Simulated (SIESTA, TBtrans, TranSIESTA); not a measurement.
# two Al(111) faces with their outer planes 4.3 Å apart: electron transport, part 2 of 3

Wanted: T(E) and the current-voltage curve of two Al(111) faces with their outer planes 4.3 Å apart. The current runs along the third cell vector; the first and last atoms are layers of the leads.

SIESTA 5.4.2, TranSIESTA 5.4.2 and TBtrans 5.4.2; LDA, numerical atomic orbitals (DZP), PseudoDojo norm-conserving files converted to PSML; Green functions with half-infinite leads (the session's first sound run).

So far. Step 2 (Bulk run of the lead): SIESTA lists orbital radii in bohr. The longest on the lead's atoms, 7.95 bohr, is 4.21 Å, so two such orbitals overlap up to 8.42 Å; the nearest atoms of layers two apart are 9.47 Å apart. The projectors of the pseudopotentials let the Hamiltonian reach a little farther than the overlap. Step 3 (The junction at zero bias, case first run): The open region is not held to a fixed charge; it ends 5.7e-4 electron over neutrality, which is small.

### Step 4. Transmission at zero bias, case first run

This step: LDA, numerical atomic orbitals (DZP), PseudoDojo norm-conserving files converted to PSML; open system by non-equilibrium Green functions (TBtrans 5.4.2).

T(E) comes from the Green function of the saved Hamiltonian with both leads attached, energy by energy.

Input file TBT.fdf:

```
TS.Voltage 0 eV
%block TBT.k
  18 0 0 0.0
  0 18 0 0.0
  0 0 1 0.0
%endblock TBT.k
%block TBT.Contour.line
  from -1.02 eV to 1.02 eV
  delta 0.04 eV
  method mid-rule
%endblock TBT.Contour.line
TBT.T.Bulk true
TBT.DOS.Gf true
TBT.T.Eig 0
TBT.Elecs.Eta 0.0001 eV
%include DEV.fdf
```

Run with:

```bash
$ OMP_NUM_THREADS=1 mpirun -n 4 tbtrans TBT.fdf > main.tbt0.out
```

The program printed:

```text
[set-up: chosen lines alone; mixer, timer, moment and ruler lines and repeats of a warning are left out throughout]
                           *  WELCOME TO TBtrans  *
reinit: Reading from file TBT.fdf
reinit: System Label: DEV
tbt: Number of transport k-points = 164
tbt: Electronic temperature (reference)             =  300.0000 K
tbt: No applied bias
tbt:           >> Electrodes <<
tbt: >> Left
tbt:   Chemical shift                               =    0.000000 eV
tbt:   Electronic temperature                       =  300.000000 K
tbt:   Electrode self-energy imaginary Eta          =  0.1000E-03 eV
tbt: >> Right
tbt:   Chemical shift                               =    0.000000 eV
tbt:   Electronic temperature                       =  300.000000 K
tbt:   Electrode self-energy imaginary Eta          =  0.1000E-03 eV
ts:              >> TBtrans contour <<
 Left principal cell is extending out with 384 elements:
    Atom 3 connects with atom 1
    Orbital 37 connects with orbital 11
    Hamiltonian value: |H(37,6368)|@R=2 =  0.647E-07 eV
    Overlap          :  S(37,6368)|@R=2 =   0.00
 Right principal cell is extending out with 384 elements:
    Atom 1 connects with atom 3
    Orbital 11 connects with orbital 37
    Hamiltonian value: |H(11,9826)|@R=-2 =  0.647E-07 eV
    Overlap          :  S(11,9826)|@R=-2 =   0.00
Region (6): [A]-device
  [ 4 -- 9 ]
  [ 1 -- 3 ]
  [ 4 -- 6 ]
  [ 10 -- 12 ]
  [ 7 -- 9 ]
Region (3): [TRI] device region
tbt: [memory] sum of electrode and sparse: 8.482 MB
tbt: Estimated file size of DEV.TBT.nc: 5.083 MB
[...]
Currents (ensure entire Fermi function window):
Left -> Right, V [V] / I [A]:  0.00000     V /  0.00000     A
Left -> Right, V [V] / P [W]:  0.00000     V /  0.00000     W
```

Wall time 26 s (4 MPI ranks of Arm Neoverse V1, shared host); peak memory 0.19 GiB.

This step gave:

```yaml
transmission_at_the_fermi_level: 0.2265
open_channels_of_the_lead: 1.336
conductance: 0.2280 G₀
conductance_per_area: 2.50e14 S/m²
```

One spin. The transmission by energy, zero at the Fermi level:

energy (eV), transmission and a bar from the least value:
```
   -1.000      0.170 
   -0.960      0.173 #
   -0.880      0.196 ######
   -0.840      0.194 #####
   -0.800      0.197 ######
   -0.720      0.203 #######
   -0.680      0.224 ###########
   -0.640      0.218 ##########
   -0.560      0.239 ##############
   -0.520      0.238 ##############
   -0.440      0.203 #######
   -0.400      0.204 #######
   -0.360      0.201 ######
   -0.280      0.208 ########
   -0.240      0.209 ########
   -0.200      0.212 #########
   -0.120      0.218 ##########
   -0.080      0.224 ###########
   -0.040      0.227 ############
    0.000      0.226 ############
    0.040      0.228 ############
    0.080      0.233 #############
    0.120      0.271 #####################
    0.200      0.249 ################
    0.240      0.256 ##################
    0.280      0.261 ###################
    0.360      0.272 #####################
    0.400      0.279 ######################
    0.440      0.285 ########################
    0.520      0.295 ##########################
    0.560      0.299 ###########################
    0.640      0.303 ###########################
    0.680      0.303 ###########################
    0.720      0.297 ##########################
    0.800      0.302 ###########################
    0.840      0.303 ###########################
    0.880      0.305 ############################
    0.920      0.316 ##############################
    0.960      0.310 #############################
    1.000      0.313 #############################
```

At the mean Fermi level; k in fractions of b1, b2. Transmission by k, the first 40 of 164 rows:

| k1 | k2 | weight | t |
| --- | --- | --- | --- |
| -0.4444 | 9.53e-19 | 0.006173 | 0.01815 |
| -0.3889 | 2.51e-17 | 0.006173 | 0.1474 |
| -0.3333 | 1.99e-17 | 0.006173 | 0.3056 |
| -0.2778 | 8.68e-18 | 0.006173 | 0.317 |
| -0.2222 | 4.76e-19 | 0.006173 | 0.3838 |
| -0.1667 | 9.94e-18 | 0.006173 | 0.4451 |
| -0.1111 | 2.38e-19 | 0.006173 | 0.4915 |
| -0.05556 | 1.19e-19 | 0.006173 | 0.5178 |
| 0 | 0 | 0.003086 | 0.5242 |
| 0.5 | -6.18e-18 | 0.003086 | 0.1056 |
| -0.4444 | 0.05556 | 0.006173 | 0.1062 |
| -0.3889 | 0.05556 | 0.006173 | 0.1006 |
| -0.3333 | 0.05556 | 0.006173 | 0.1745 |
| -0.2778 | 0.05556 | 0.006173 | 0.3058 |
| -0.2222 | 0.05556 | 0.006173 | 0.3432 |
| -0.1667 | 0.05556 | 0.006173 | 0.4085 |
| -0.1111 | 0.05556 | 0.006173 | 0.463 |
| -0.05556 | 0.05556 | 0.006173 | 0.5006 |
| 0 | 0.05556 | 0.006173 | 0.5178 |
| 0.05556 | 0.05556 | 0.006173 | 0.5178 |
| 0.1111 | 0.05556 | 0.006173 | 0.5006 |
| 0.1667 | 0.05556 | 0.006173 | 0.463 |
| 0.2222 | 0.05556 | 0.006173 | 0.4085 |
| 0.2778 | 0.05556 | 0.006173 | 0.3432 |
| 0.3333 | 0.05556 | 0.006173 | 0.3058 |
| 0.3889 | 0.05556 | 0.006173 | 0.1745 |
| 0.4444 | 0.05556 | 0.006173 | 0.1006 |
| 0.5 | 0.05556 | 0.006173 | 0.1062 |
| -0.4444 | 0.1111 | 0.006173 | 0.09726 |
| -0.3889 | 0.1111 | 0.006173 | 0.0466 |
| -0.3333 | 0.1111 | 0.006173 | 0.1319 |
| -0.2778 | 0.1111 | 0.006173 | 0.3372 |
| -0.2222 | 0.1111 | 0.006173 | 0.2925 |
| -0.1667 | 0.1111 | 0.006173 | 0.3566 |
| -0.1111 | 0.1111 | 0.006173 | 0.4163 |
| -0.05556 | 0.1111 | 0.006173 | 0.463 |
| 0 | 0.1111 | 0.006173 | 0.4915 |
| 0.05556 | 0.1111 | 0.006173 | 0.5006 |
| 0.1111 | 0.1111 | 0.006173 | 0.4915 |
| 0.1667 | 0.1111 | 0.006173 | 0.463 |

Mulliken DOS an atom, one spin over height of the atomic layer and energy from the Fermi level.

Values in states/eV, 22 rows by 6 columns, each cell a mean:
```
0.228 0.232 0.250 0.250 0.232 0.228
0.225 0.228 0.248 0.248 0.228 0.225
0.188 0.203 0.231 0.231 0.203 0.188
0.184 0.201 0.231 0.231 0.201 0.184
0.187 0.201 0.236 0.236 0.201 0.187
0.185 0.197 0.235 0.235 0.197 0.185
0.181 0.195 0.228 0.228 0.195 0.181
0.176 0.193 0.226 0.226 0.193 0.176
0.170 0.190 0.220 0.220 0.190 0.170
0.253 0.294 0.374 0.374 0.294 0.253
0.168 0.195 0.222 0.222 0.195 0.168
0.179 0.205 0.227 0.227 0.205 0.179
0.176 0.200 0.221 0.221 0.200 0.176
0.168 0.194 0.210 0.210 0.194 0.168
0.190 0.206 0.211 0.211 0.206 0.190
0.201 0.208 0.217 0.217 0.208 0.201
0.220 0.236 0.297 0.297 0.236 0.220
0.184 0.197 0.237 0.237 0.197 0.184
0.175 0.190 0.233 0.233 0.190 0.175
0.149 0.175 0.219 0.219 0.175 0.149
0.140 0.171 0.214 0.214 0.171 0.140
0.136 0.171 0.208 0.208 0.171 0.136
```
Columns: height of the atomic layer (Å) from 8.16 to 21.8 (not evenly spaced); rows upwards: energy from the Fermi level (eV) from -1 to 1.

One spin. The open channels of the lead by energy, zero at the Fermi level:

energy (eV), open channels of the lead and a bar from the least value:
```
   -1.000       1.23 #
   -0.960       1.24 ###
   -0.880       1.21 
   -0.840       1.21 
   -0.800       1.24 ###
   -0.720       1.28 ######
   -0.680       1.28 ######
   -0.640       1.28 ######
   -0.560       1.26 ####
   -0.520       1.26 ####
   -0.440       1.28 ######
   -0.400       1.28 ######
   -0.360       1.32 #########
   -0.280       1.35 ###########
   -0.240       1.32 #########
   -0.200       1.35 ###########
   -0.120       1.34 ##########
   -0.080       1.37 #############
   -0.040       1.37 #############
    0.000       1.34 ##########
    0.040       1.30 #######
    0.080       1.37 #############
    0.120       1.37 #############
    0.200       1.43 #################
    0.240       1.45 ###################
    0.280       1.43 #################
    0.360       1.48 #####################
    0.400       1.52 ########################
    0.440       1.48 #####################
    0.520       1.48 #####################
    0.560       1.48 #####################
    0.640       1.48 #####################
    0.680       1.48 #####################
    0.720       1.48 #####################
    0.800       1.52 ########################
    0.840       1.59 ##############################
    0.880       1.60 ##############################
    0.960       1.56 ###########################
    1.000       1.54 ##########################
```

One spin; device region. Table of density of states, device by energy, zero at the Fermi level; read off at these points:

| energy (eV) | density of states, device (states/eV) |
| --- | --- |
| -1.000 | 1.03 |
| -0.920 | 1.04 |
| -0.800 | 1.07 |
| -0.720 | 1.17 |
| -0.600 | 1.21 |
| -0.520 | 1.62 |
| -0.440 | 1.22 |
| -0.320 | 1.21 |
| -0.240 | 1.13 |
| -0.160 | 1.18 |
| -0.040 | 1.24 |
| 0.000 | 1.19 |
| 0.040 | 1.17 |
| 0.120 | 2.75 |
| 0.160 | 1.15 |
| 0.240 | 1.17 |
| 0.320 | 1.20 |
| 0.440 | 1.21 |
| 0.520 | 1.26 |
| 0.600 | 1.21 |
| 0.720 | 1.21 |
| 0.800 | 1.25 |
| 0.920 | 1.52 |
| 1.000 | 1.39 |

The conductance is 0.228 G0. By hand: With G0 = 2e²/h = 77.48 µS, G = 0.228 × 77.48 µS = 17.7 µS, a resistance of 56.6 kΩ a cell. Per area that is a resistance of 0.00400 Ω µm², or 3.32 fΩ m² once the contact resistance of the lead's 1.343 channels (thermal mean) is taken off.

### Step 5. Self-consistent junction under bias

This step: LDA, numerical atomic orbitals (DZP), PseudoDojo norm-conserving files converted to PSML; open system by non-equilibrium Green functions (TranSIESTA 5.4.2).

The lower lead's level is set to +0.125 eV and the upper one's to -0.125 eV. The run starts from the density of the voltage before, since a large jump in bias often fails to converge.

Input file DEV.fdf:

```
SystemLabel DEV
NumberOfAtoms 12
NumberOfSpecies 1
%block ChemicalSpeciesLabel
  1 13 Al
%endblock ChemicalSpeciesLabel
LatticeConstant 1.0 Ang
%block LatticeVectors
  2.856711 0.000000 0.000000
  1.428356 2.473985 0.000000
  0.000000 0.000000 29.957446
%endblock LatticeVectors
AtomicCoordinatesFormat Ang
%block AtomicCoordinatesAndAtomicSpecies
  0.000000 0.000000 1.166248 1
  1.428356 0.824662 3.498743 1
  2.856711 1.649323 5.831238 1
  0.000000 0.000000 8.163733 1
  1.428356 0.824662 10.496228 1
  2.856711 1.649323 12.828723 1
  0.000000 0.000000 17.128723 1
  1.428356 0.824662 19.461218 1
  2.856711 1.649323 21.793713 1
  0.000000 0.000000 24.126208 1
  1.428356 0.824662 26.458703 1
  2.856711 1.649323 28.791198 1
%endblock AtomicCoordinatesAndAtomicSpecies
XC.Functional LDA
XC.Authors PW92
PAO.BasisSize DZP
PAO.EnergyShift 0.01 Ry
PAO.SplitNorm 0.15
Mesh.Cutoff 250 Ry
ElectronicTemperature 300 K
Spin non-polarized
MaxSCFIterations 120
SCF.MustConverge true
SCF.DM.Tolerance 0.002
SCF.H.Tolerance 0.03 eV
TS.SCF.DM.Tolerance 0.0001
TS.SCF.H.Tolerance 3.675e-04 Ry
SCF.Mixer.Method Pulay
SCF.Mixer.Weight 0.05
SCF.Mixer.History 4
WriteMullikenPop 1
%block kgrid.MonkhorstPack
  10 0 0 0.0
  0 10 0 0.0
  0 0 2 0.0
%endblock kgrid.MonkhorstPack
%block TS.Elecs
  Left
  Right
%endblock TS.Elecs
%block TS.Elec.Left
  HS ELEC.TSHS
  DM-init bulk
  chemical-potential Left
  semi-inf-direction -A3
  electrode-position 1
  bulk true
  Eta 0.0001 eV
  Out-of-core true
  tbt.Out-of-core false
%endblock TS.Elec.Left
%block TS.Elec.Right
  HS ELEC.TSHS
  DM-init bulk
  chemical-potential Right
  semi-inf-direction +A3
  electrode-position end -1
  bulk true
  Eta 0.0001 eV
  Out-of-core true
  tbt.Out-of-core false
%endblock TS.Elec.Right
%block TS.ChemPots
  Left
  Right
%endblock TS.ChemPots
%block TS.ChemPot.Left
  mu V/2
  contour.eq
    begin
      C-Left
      T-Left
    end
%endblock TS.ChemPot.Left
%block TS.Contour.C-Left
  part circle
  from -30.0 eV + V/2 to -10 kT + V/2
  points 25
  method g-legendre
%endblock TS.Contour.C-Left
%block TS.Contour.T-Left
  part tail
  from prev to inf
  points 10
  method g-fermi
%endblock TS.Contour.T-Left
%block TS.ChemPot.Right
  mu -V/2
  contour.eq
    begin
      C-Right
      T-Right
    end
%endblock TS.ChemPot.Right
%block TS.Contour.C-Right
  part circle
  from -30.0 eV - V/2 to -10 kT - V/2
  points 25
  method g-legendre
%endblock TS.Contour.C-Right
%block TS.Contour.T-Right
  part tail
  from prev to inf
  points 10
  method g-fermi
%endblock TS.Contour.T-Right
TS.Elecs.Neglect.Principal true
TS.Contours.Eq.Pole 2.5 eV
%block TS.Contours.nEq
  neq
%endblock TS.Contours.nEq
%block TS.Contour.nEq.neq
  part line
  from -|V|/2 - 5 kT to |V|/2 + 5 kT
  delta 0.02 eV
  method mid-rule
%endblock TS.Contour.nEq.neq
Diag.ParallelOverK true
SaveElectrostaticPotential true
DM.UseSaveDM true
SolutionMethod transiesta
TS.Voltage 0.25 eV
TS.SCF.dQ.Converge false
TS.Contours.nEq.Eta 0.005 eV
```

Run with:

```bash
$ OMP_NUM_THREADS=1 mpirun -n 4 siesta DEV.fdf > main.scf0.25.out
```

The program printed:

```text
[set-up: chosen lines alone; mixer, timer, moment and ruler lines and repeats of a warning are left out throughout]
                           *  WELCOME TO SIESTA  *
reinit: Reading from file DEV.fdf
reinit: System Label: DEV
# WARNING: This information might be incomplete!
siesta: System type = bulk
initatomlists: Number of atoms, orbitals, and projectors:     12   156   216
redata: Spin configuration                          = none
redata: Mesh Cutoff                                 =   250.0000 Ry
redata: Max. number of SCF Iter                     =      120
Total number of electrons:    36.000000
siesta: k-grid: Number of k-points = 116
Electrode: Left has very few k-points in the semi-infinite direction, at least 20 is recommended.
ts: Voltage                                         =    0.2500 Volts
ts: Electronic temperature                          =  300.000000 K
ts: Solution method                                 =    BTD
ts:           >> Electrodes <<
ts: >> Left
ts:   Semi-infinite direction for electrode         = negative wrt. E3
ts:   Chemical shift                                =    0.125000 eV
ts:   Electronic temperature                        =  300.000000 K
ts:   Bulk H, S in electrode region                 =    T
ts: >> Right
ts:   Semi-infinite direction for electrode         = positive wrt. E3
ts:   Chemical shift                                =   -0.125000 eV
ts:   Electronic temperature                        =  300.000000 K
ts:   Bulk H, S in electrode region                 =    T
ts:            >> Residual contour <<
ts:    Number of poles                              =   16
ts:    Number of poles                              =   16
ts:          >> Equilibrium contour <<
ts:         >> non-Equilibrium contour <<
 Left principal cell is extending out with 384 elements:
    Atom 3 connects with atom 1
    Orbital 37 connects with orbital 11
    Hamiltonian value: |H(37,6368)|@R=2 =  0.647E-07 eV
    Overlap          :  S(37,6368)|@R=2 =   0.00
 Right principal cell is extending out with 384 elements:
    Atom 1 connects with atom 3
    Orbital 11 connects with orbital 37
    Hamiltonian value: |H(11,9826)|@R=-2 =  0.647E-07 eV
    Overlap          :  S(11,9826)|@R=-2 =   0.00
Attempting to read DM, EDM from TSDE file... Succeeded...
                     *  WELCOME TO TRANSIESTA  *
InitMesh: MESH = 24 x 24 x 288 = 165888
InitMesh: Mesh cutoff (required, used) =   250.000   255.433 Ry
[...]
transiesta: Charge distribution, target =     36.00000
Total charge                  [Q]  :     36.00058
Device                        [D]  :     17.04256
Left                          [E1] :     8.03826
Left                 / device [C1] :     0.95989
Right                         [E2] :     8.03826
Right                / device [C2] :     0.95988
Other                         [O]  :      0.96174
Excess charge                [dQ]  :  5.82164E-04
ts-q:         D        E1        C1        E2        C2         dQ
ts-q:    17.150     8.038     1.105     8.038     0.211 -0.495E+00
[...]
iscf     Eharris(eV)        E_KS(eV)     FreeEng(eV)     dDmax    Ef(eV) dHmax(eV)
ts-scf:    1     -867.228450     -933.936475     -933.936475  0.350977 -5.011327 53.308994
ts-q:    50.514     8.038   -61.341     8.038     1.132 -0.287E+02
ts-scf:    2    90607.876563    27878.970702    27878.970702394.311947 -5.011327**********
[... further lines left out ...]
ts-scf:  118     -970.153977     -970.165695     -970.165695  0.000658 -5.011327  0.013500
ts-q:    17.041     8.038     0.957     8.038     0.964  0.374E-03
ts-scf:  119     -970.174991     -970.170301     -970.170301  0.000202 -5.011327  0.018833
ts-q:    17.041     8.038     0.957     8.038     0.964  0.601E-03
ts-scf:  120     -970.173350     -970.171774     -970.171774  0.000655 -5.011327  0.012553
SCF_NOT_CONV: SCF did not converge in maximum number of steps (required).
[...]
Stopping Program from Node:    1
```

It took 9.8 min on 4 MPI ranks; peak memory 0.84 GiB.

No converged result was reached; the numbers in the log don't describe the system.

Under bias the cycle did not settle; smaller steps in voltage or gentler mixing are the usual cure. The sweep ends here.

(Continued in part 3 of 3.)

[Logs are printed without paths, hosts, clocks, repeated set-up lines and the standing remarks that a program may print on its own settings, such as how far it seeks lower states.]

[Hosts, paths, dates, database ids (printed as entryN), source tags and the programs' standing remarks are cut or masked in the printed files.]

[The hand estimate by Mott's formula is printed only where it lies within 25 % of the full integral.]
